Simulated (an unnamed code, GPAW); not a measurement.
## Ta2NS2 MXene monolayer: simulated STM images

What would a tunnelling microscope show on Ta2NS2 MXene monolayer?

Main program and level: GPAW 26.7.0 and the unnamed code; unnamed-code plane waves; layer without images along its normal, relaxation of atoms and in-plane cell; PAW set soft_1, in the first sound run; inputs show where later runs differ.

Report form: the programs' logs are mostly left out.

**1. Starting point**

The cell holds 5 atoms: 2 S, 2 Ta and 1 N. Cell: a = 3.155 Å, b = 3.155 Å, c = 24.144 Å, α = 90.0°, β = 90.0°, γ = 120.0°. Vacuum lies along c.

**2. Relaxation**

Forces are removed first; all later runs use this geometry.

input.yaml reads:

```yaml
crystal:
  lattice:
    - [3.15458, 0.0, 0.0]
    - [-1.57729, 2.7319464183, 0.0]
    - [0.0, 0.0, 24.1441631042]
  atoms:
    - { symbol: S, position: [0.3333333333, 0.6666666667, 0.3727609013] }
    - { symbol: Ta, position: [0.6666666667, 0.3333333333, 0.4484466197], spin: 1.0 }
    - { symbol: "N", position: [0.0, 0.0, 0.5] }
    - { symbol: Ta, position: [0.3333333333, 0.6666666667, 0.5515533803], spin: 1.0 }
    - { symbol: S, position: [0.6666666667, 0.3333333333, 0.6272390987] }
  periodic: [true, true, false]
magnetization:
  spin_polarized: true
kpoints:
  mp_grid: { grid: [12, 12, 1] }
hamiltonian:
  xc: pbe
  pseudopotentials: { kind: paw, paw: { folder: soft_1 } }
scf:
  occupations: { method: fermi_dirac, width: 0.05 }
relax:
  f_tol: 0.01
  max_steps: 90
  cell: {}
```

Started as:

```console
$ dft run input.yaml --threads 4 --pin off --max-ram 8192MiB --backend cpu --events-out ev --progress --plain --runs-dir out
```

Wall time 43 s (4 threads of AMD EPYC 7R13 (Zen 3), shared host); peak memory 0.91 GiB.

Step by step:

```tsv
step	energy less that of the first step (eV)	largest force component (eV/Å)	volume (Å³)
1	0.0000	2.2680	311.01
2	-0.5442	0.9542	317.90
3	-0.8041	0.9094	344.98
4	-0.8438	0.1123	341.98
5	-0.8453	0.0050	342.81
6*	-0.8536	0.0043	342.81
7	-0.8536	0.0011	343.02
8*	-0.8536	0.0011	343.02
```

Relaxation steps marked * repeat the geometry before them on a plane-wave basis chosen anew for their cell, so energy and pressure can jump there.

Forces are held to the 12 operations that the run works with; a distortion that breaks them can't arise in this run.

```tsv
cell as run	before	after	change
a (Å)	3.155	3.313	+5.0 %
b (Å)	3.155	3.313	+5.0 %
```

The atoms that moved most (Å, along periodic axes as changes of fractional coordinates times the final cell, across vacuum about the mean position):

```tsv
atom	dx	dy	dz	length
S5	0.000	0.000	-0.348	0.348
S1	0.000	0.000	0.348	0.348
Ta2	0.000	0.000	0.107	0.107
Ta4	0.000	0.000	-0.107	0.107
```

The relaxed structure:

```cif
data_structure
_symmetry_space_group_name_H-M 'P 1'
_symmetry_Int_Tables_number 1
_cell_length_a 3.3129
_cell_length_b 3.3129
_cell_length_c 36.0883
_cell_angle_alpha 90.000
_cell_angle_beta 90.000
_cell_angle_gamma 120.000
_cell_volume 343.02
loop_
_atom_site_label
_atom_site_type_symbol
_atom_site_fract_x
_atom_site_fract_y
_atom_site_fract_z
_atom_site_occupancy
S1 S 0.33333 0.66667 0.25903 1
Ta2 Ta 0.66667 0.33333 0.30298 1
N3 N 0.00000 0.00000 0.33451 1
Ta4 Ta 0.33333 0.66667 0.36605 1
S5 S 0.66667 0.33333 0.41000 1
```

Numbers from this step:

```yaml
free_energy: -22059.7756 eV
smearing_term_ts: 0.01009 eV
symmetry_operations: 12
```

The relaxation lowered the energy of the cell by 0.854 eV.

**3. Plane waves, PBE**

With the geometry fixed, the planar mean of the potential gives the vacuum level on each side.

This step: GPAW, PAW setups; slab in vacuum (GPAW 26.7.0).

The cell differs from the one that the last finished run ended in (c 36.088 → 23.448 Å).

run.py reads:

```python
import json
import numpy as np
from ase import Atoms
from ase.dft.stm import STM
from gpaw import GPAW, PW

slab = Atoms(
    ['S', 'Ta', 'N', 'Ta', 'S'],
    positions=[
        [-0.00000, 1.91272, 9.00000],
        [1.65647, 0.95636, 10.58596],
        [-0.00000, -0.00000, 11.72404],
        [-0.00000, 1.91272, 12.86211],
        [1.65647, 0.95636, 14.44808]],
    cell=[[3.31293, 0.0, 0.0], [-1.65647, 2.86908, -0.0], [0.0, 0.0, 23.4481]],
    pbc=[True, True, False],
    magmoms=[0.0, 1.0, 0.0, 1.0, 0.0])

slab.calc = GPAW(mode=PW(500), xc='PBE', kpts={'size': (12, 12, 1), 'gamma': True},
                 occupations={'name': 'fermi-dirac', 'width': 0.05}, nbands='160%',
                 convergence={'density': 1e-05}, maxiter=200,
                 poissonsolver={'dipolelayer': 'xy'},
                 symmetry={'tolerance': 1e-3}, txt='slab.txt')
result = {}
energy = slab.get_potential_energy()
fermi = slab.calc.get_fermi_level()
v = slab.calc.get_electrostatic_potential().mean((0, 1)) - fermi
n = slab.calc.get_pseudo_density().mean((0, 1))
L = slab.cell[2, 2]
z = np.arange(len(v)) * L / len(v)
low, high = slab.positions[:, 2].min(), slab.positions[:, 2].max()
below, above = np.interp([low - 6.8, high + 6.8], z, v)
slopes = [np.interp(x, z, np.gradient(v, z)) for x in (low - 6.8, high + 6.8)]
eps = np.array([[slab.calc.get_eigenvalues(k, s) for k in range(len(slab.calc.get_ibz_k_points()))]
                for s in range(slab.calc.get_number_of_spins())]) - fermi
top, bottom = eps[eps < 0].max(), eps[eps > 0].min()
dipole = slab.get_dipole_moment()[2]
print(f'energy {energy:.4f} eV, Fermi level {fermi:.4f} eV, dipole {dipole:.5f} e A')
print(f'potential 6.8 A off the faces, from the Fermi level: lower {below:.4f} eV, upper {above:.4f} eV')
print(f'slope of the potential there: lower {slopes[0]:.5f}, upper {slopes[1]:.5f} eV/A')
print(f'nearest levels on the mesh: {top:.4f} and {bottom:.4f} eV')
print('magnetic moment', round(slab.get_magnetic_moment(), 3))
result.update(energy=energy, fermi=fermi, dipole=dipole, below=below, above=above, slopes=slopes, edges=[top, bottom],
              z=z.tolist(), v=v.tolist(), n=n.tolist(), positions=slab.positions.tolist(),
              forces=slab.get_forces(apply_constraint=False).tolist(), moments=slab.get_magnetic_moments().tolist())

# Images need the states of the whole zone, up to time reversal
slab.calc = slab.calc.fixed_density(symmetry={'point_group': False}, txt='states.txt', nbands='250%',
                                    convergence={'bands': 'CBM+1.8'})
stm = STM(slab)
result['stm'] = []
for bias in [-2.0, -1.0, 1.5]:
    height = high + 3.0
    current = stm.get_averaged_current(bias, height)
    x, y, h = stm.scan(bias, current)
    i, f = divmod(height / L * stm.ldos.shape[2], 1)
    I = abs((1 - f) * stm.ldos[:, :, int(i)] + f * stm.ldos[:, :, int(i) + 1])
    print(f'bias {bias} V: mean current at 3.0 A {current:.4e}, corrugation {np.ptp(h):.4f} A')
    result['stm'].append(dict(bias=bias, current=current, h=(h - high).tolist(), I=I.tolist()))
json.dump(result, open('result.json', 'w'))
```

Started as:

```console
$ OMP_NUM_THREADS=1 OPENBLAS_NUM_THREADS=1 python run.py
```

Numbers from this step:

| Quantity | Value |
| --- | --- |
| dipole along the normal | -4.25e-4 e·Å |
| levels nearest the Fermi level on the mesh | -0.03539, 0.1406 eV from the Fermi level |
| upper work function | 5.103 eV |
| lower work function | 5.096 eV |
| corrugation -2 | 0.4151 Å |
| corrugation -1 | 0.3497 Å |
| corrugation 1.5 | 0.2163 Å |
| sum of the site moments | 0 μB |

Table of electrostatic potential energy of an electron (without an applied field's), less the Fermi level, planar mean by z:

```tsv
z (Å)	electrostatic potential energy of an electron (without an applied field's), less the Fermi level, planar mean (eV)
0.0	5.10
0.5	5.10
1.0	5.10
1.5	5.10
2.0	5.10
2.5	5.10
3.0	5.10
3.5	5.10
4.0	5.10
4.5	5.10
5.0	5.10
5.5	5.09
6.0	5.09
6.5	5.08
7.0	5.01
7.5	4.70
8.0	3.11
8.5	-4.01
9.0	-17.5
9.5	-7.61
10.0	-10.2
10.5	-21.7
11.0	-15.3
11.5	-11.8
12.0	-11.0
12.5	-16.6
13.0	-21.0
13.5	-9.12
14.0	-8.44
14.5	-16.9
15.0	-2.72
15.5	3.42
16.0	4.76
16.5	5.03
17.0	5.09
17.5	5.10
18.0	5.10
18.5	5.10
19.0	5.10
19.5	5.10
20.0	5.10
20.5	5.10
21.0	5.10
21.5	5.10
22.0	5.10
22.5	5.10
23.0	5.10
```

Pseudo valence density, planar mean against z:

```tsv
z (Å)	pseudo valence density, planar mean (e/Å³)
5.5	4.1e-5
6.0	1.9e-4
6.5	9.4e-4
7.0	0.00466
7.5	0.0226
8.0	0.111
8.5	0.330
9.0	0.375
9.5	0.469
10.0	0.548
10.5	1.20
11.0	0.812
11.5	0.699
12.0	0.691
12.5	0.877
13.0	1.13
13.5	0.503
14.0	0.473
14.5	0.377
15.0	0.310
15.5	0.0956
16.0	0.0198
16.5	0.00381
17.0	8.0e-4
17.5	1.6e-4
18.0	3.3e-5
```

Tip height over the top atom over a1 and a2. Sample bias -2 V, constant current at the mean current 3.0 Å over the top atom.

Ten even steps from '0' (2.76 Å) to '9' (3.18 Å):
```
444444455554444444
444443333333444444
444332222223344444
544321101123445555
543210000123455665
543210001234566766
553200002355677776
653210123567888887
653211235678899887
653222356789999987
543333457899999987
544344568899999886
544445678999999876
544455678999998765
444456778899887765
444456678888876654
444455667777665544
444455556665555444
```
Columns: a1 from 0 to 0.944; rows upwards: a2 from 0 to 0.944.

Local density of states summed over the bias window over a1 and a2. Sample bias -2 V, constant height 3.0 Å over the top atom.

Ten even steps from '_' (2.76 × 1e-5 arbitrary) to '@' (8.00 × 1e-5 arbitrary):
```
::::::::::::::::::::::::::::::::::::
::::::::::::::......::::::::::::::::
::::::....................::::::::::
--::::....__________....::::--------
--::::..____________..::::----====--
--::::..__________..::::--==++++++==
==::....________....::==++++****++++
==::....______....::==++**######**++
==::....____....::==++**##%%%%##**++
==::::......::::==++##%%@@@@@@%%##++
==::::....::::==++**%%@@@@@@@@%%**++
--::::..::::--++**##@@@@@@@@@@##**++
--::::::::--==++##%%@@@@@@@@%%##++==
--::::::----++**##%%@@@@@@%%##**++--
::::::::--==++**####%%%%####**++==--
::::::::--==++++****##****++++==--::
::::::::----==++++++++++++==----::::
::::::::------==========------::::::
```
Columns: a1 from 0 to 0.944; rows upwards: a2 from 0 to 0.944.

Tip height over the top atom over a1 and a2. Sample bias -1 V, constant current at the mean current 3.0 Å over the top atom.

Ten even steps from '_' (2.81 Å) to '@' (3.17 Å):
```
--------====================--------
------------------------------------
--------::::::::::::::::--------====
====--::::..........::::--==========
====--::..________..::--====++++++++
++==--::..______..::--==++++******++
++==--::..____..::--==++**########**
++==--::..__..::--==++**##%%%%%%##**
++==--::....::--==++##%%%%%%%%%%%%##
++==--::::::--==++##%%%%@@@@@@%%%%##
++==--::::--==++**%%%%@@@@@@@@%%%%**
++==------==++**##%%@@@@@@@@@@%%##**
====----====++##%%%%@@@@@@@@%%%%##++
==------==++**##%%%%@@@@@@%%%%##**++
--------==++**##%%%%%%%%%%%%##**++==
------====++**####%%%%%%####**++====
------====++++****####****++++====--
--------====++++++++++++++====------
```
Columns: a1 from 0 to 0.944; rows upwards: a2 from 0 to 0.944.

Local density of states summed over the bias window over a1 and a2. Sample bias -1 V, constant height 3.0 Å over the top atom.

Values in units of 1e-5 arbitrary, 12 rows by 16 columns, each cell a mean:
```
1.8 1.8 1.8 1.8 1.9 1.9 1.9 1.9 1.9 1.9 1.9 1.9 1.8 1.8 1.8 1.8
1.8 1.8 1.8 1.7 1.7 1.7 1.7 1.7 1.7 1.7 1.7 1.8 1.8 1.8 1.8 1.8
1.9 1.9 1.7 1.6 1.5 1.5 1.5 1.5 1.6 1.6 1.7 1.9 2.0 2.0 2.0 2.0
2.1 1.9 1.7 1.6 1.5 1.4 1.4 1.5 1.6 1.8 1.9 2.1 2.2 2.3 2.3 2.2
2.1 1.9 1.7 1.6 1.5 1.5 1.5 1.6 1.8 2.1 2.3 2.5 2.6 2.6 2.5 2.4
2.2 1.9 1.7 1.6 1.5 1.6 1.7 1.8 2.1 2.4 2.7 2.8 2.9 2.8 2.7 2.5
2.1 1.9 1.7 1.6 1.7 1.8 2.0 2.2 2.6 2.9 3.1 3.2 3.1 3.0 2.8 2.5
2.1 1.9 1.7 1.7 1.8 2.0 2.2 2.5 2.8 3.1 3.2 3.3 3.2 3.0 2.7 2.4
2.0 1.8 1.8 1.8 2.0 2.2 2.4 2.7 3.0 3.2 3.2 3.1 3.0 2.7 2.5 2.2
1.9 1.8 1.8 1.9 2.0 2.3 2.5 2.7 2.9 3.0 3.0 2.9 2.7 2.5 2.3 2.0
1.8 1.8 1.8 1.9 2.1 2.2 2.4 2.5 2.6 2.7 2.6 2.4 2.3 2.1 2.0 1.9
1.8 1.8 1.8 1.9 2.0 2.1 2.2 2.3 2.3 2.3 2.2 2.1 2.0 1.9 1.8 1.8
```
Columns: a1 from 0 to 0.944; rows upwards: a2 from 0 to 0.944.

Tip height over the top atom over a1 and a2. Sample bias 1.5 V, constant current at the mean current 3.0 Å over the top atom.

Values in Å, 12 rows by 16 columns, each cell a mean:
```
2.96 2.96 2.96 2.97 2.97 2.97 2.97 2.97 2.97 2.97 2.97 2.97 2.97 2.96 2.96 2.96
2.97 2.96 2.96 2.96 2.96 2.95 2.95 2.95 2.95 2.95 2.96 2.96 2.96 2.97 2.97 2.97
2.98 2.97 2.96 2.95 2.93 2.92 2.92 2.92 2.93 2.95 2.96 2.97 2.98 2.99 2.99 2.99
2.99 2.97 2.96 2.94 2.92 2.91 2.91 2.92 2.94 2.96 2.98 2.99 3.01 3.02 3.02 3.01
3.00 2.98 2.95 2.93 2.92 2.91 2.92 2.94 2.97 2.99 3.02 3.05 3.06 3.06 3.06 3.03
3.01 2.98 2.95 2.94 2.93 2.93 2.95 2.97 3.00 3.04 3.07 3.08 3.09 3.09 3.07 3.05
3.00 2.98 2.96 2.95 2.95 2.96 2.98 3.01 3.06 3.08 3.10 3.11 3.11 3.10 3.08 3.05
2.99 2.97 2.96 2.96 2.97 2.98 3.01 3.05 3.08 3.10 3.12 3.12 3.11 3.09 3.07 3.04
2.98 2.97 2.96 2.97 2.98 3.01 3.04 3.08 3.10 3.11 3.11 3.11 3.10 3.08 3.05 3.01
2.97 2.96 2.96 2.97 2.99 3.02 3.05 3.08 3.09 3.10 3.10 3.09 3.07 3.05 3.02 2.99
2.96 2.96 2.97 2.98 2.99 3.01 3.04 3.05 3.06 3.06 3.06 3.04 3.02 3.00 2.99 2.97
2.96 2.96 2.97 2.98 2.98 3.00 3.01 3.02 3.02 3.02 3.01 3.00 2.99 2.98 2.97 2.96
```
Columns: a1 from 0 to 0.944; rows upwards: a2 from 0 to 0.944.

Local density of states summed over the bias window over a1 and a2. Sample bias 1.5 V, constant height 3.0 Å over the top atom.

Values in units of 1e-4 arbitrary, 12 rows by 16 columns, each cell a mean:
```
0.9 0.9 0.9 0.9 0.9 0.9 0.9 0.9 0.9 0.9 0.9 0.9 0.9 0.9 0.9 0.9
0.9 0.9 0.9 0.9 0.9 0.9 0.9 0.9 0.9 0.9 0.9 0.9 0.9 0.9 0.9 0.9
0.9 0.9 0.9 0.9 0.9 0.8 0.8 0.8 0.9 0.9 0.9 0.9 0.9 1.0 1.0 1.0
1.0 0.9 0.9 0.9 0.8 0.8 0.8 0.8 0.9 0.9 0.9 1.0 1.0 1.0 1.0 1.0
1.0 0.9 0.9 0.9 0.8 0.8 0.8 0.9 0.9 1.0 1.0 1.1 1.1 1.1 1.1 1.1
1.0 0.9 0.9 0.9 0.9 0.9 0.9 0.9 1.0 1.1 1.1 1.2 1.2 1.2 1.1 1.1
1.0 0.9 0.9 0.9 0.9 0.9 0.9 1.0 1.1 1.2 1.2 1.3 1.2 1.2 1.2 1.1
1.0 0.9 0.9 0.9 0.9 0.9 1.0 1.1 1.2 1.2 1.3 1.3 1.3 1.2 1.1 1.1
0.9 0.9 0.9 0.9 0.9 1.0 1.1 1.2 1.2 1.3 1.3 1.3 1.2 1.2 1.1 1.0
0.9 0.9 0.9 0.9 1.0 1.0 1.1 1.2 1.2 1.2 1.2 1.2 1.2 1.1 1.0 1.0
0.9 0.9 0.9 0.9 1.0 1.0 1.1 1.1 1.1 1.1 1.1 1.1 1.0 1.0 1.0 0.9
0.9 0.9 0.9 0.9 1.0 1.0 1.0 1.0 1.0 1.0 1.0 1.0 1.0 0.9 0.9 0.9
```
Columns: a1 from 0 to 0.944; rows upwards: a2 from 0 to 0.944.

The potential is flat to 1.9e-4 eV/Å where it is read, so the vacuum is wide enough. The geometry is the other program's minimum; here the largest force on a free atom is 0.037 eV/Å.

**4. A second plane-wave code**

A second program with its own datasets checks the number independently.

This step: unnamed-code plane waves; slab in vacuum with a dipole correction; PAW set soft_1 (unnamed code).

input.yaml, the sections that differ from step 2:

```yaml
crystal:
  lattice:
    - [3.3129308079, 0.0, 0.0]
    - [-1.6564654039, 2.8690822406, 0.0]
    - [0.0, 0.0, 36.088326209]
  atoms:
    - { symbol: S, position: [0.3333333333, 0.6666666667, 0.2590323512] }
    - { symbol: Ta, position: [0.6666666667, 0.3333333333, 0.302979109], spin: 1.0 }
    - { symbol: "N", position: [0.0, 0.0, 0.3345148645] }
    - { symbol: Ta, position: [0.3333333333, 0.6666666667, 0.36605062], spin: 1.0 }
    - { symbol: S, position: [0.6666666667, 0.3333333333, 0.4099973778] }
efield:
  axis: 3
  dipole_correction: true
  ramp_width: 0.05
output:
  forces: true
  write_potential: true
  write_density: true
  volumetric_format: npy
# magnetization, kpoints, hamiltonian, scf: as in step 2
# relax: removed
```

Started as:

```console
$ dft run input.yaml --threads 4 --pin off --max-ram 8192MiB --backend cpu --events-out ev --progress --plain --runs-dir out
```

Run time: 11 s. Hardware: 4 threads; peak memory 0.85 GiB; 44 s of CPU time.

Numbers from this step:

```
symmetry operations     : 6
upper work function     : 5.082 eV
lower work function     : 5.082 eV
dipole along the normal : -4.94e-6 e·Å
dipole field            : -2.61e-6 V/Å
vacuum level above      : 4.263 eV
vacuum level below      : 4.263 eV
```

(Part 1 of 2 ends here.)

[Logs are printed without paths, hosts, clocks, repeated set-up lines and the standing remarks that a program may print on its own settings, such as how far it seeks lower states.]

[Hosts, paths, dates, database ids (printed as entryN), source tags and the programs' standing remarks are cut or masked in the printed files.]
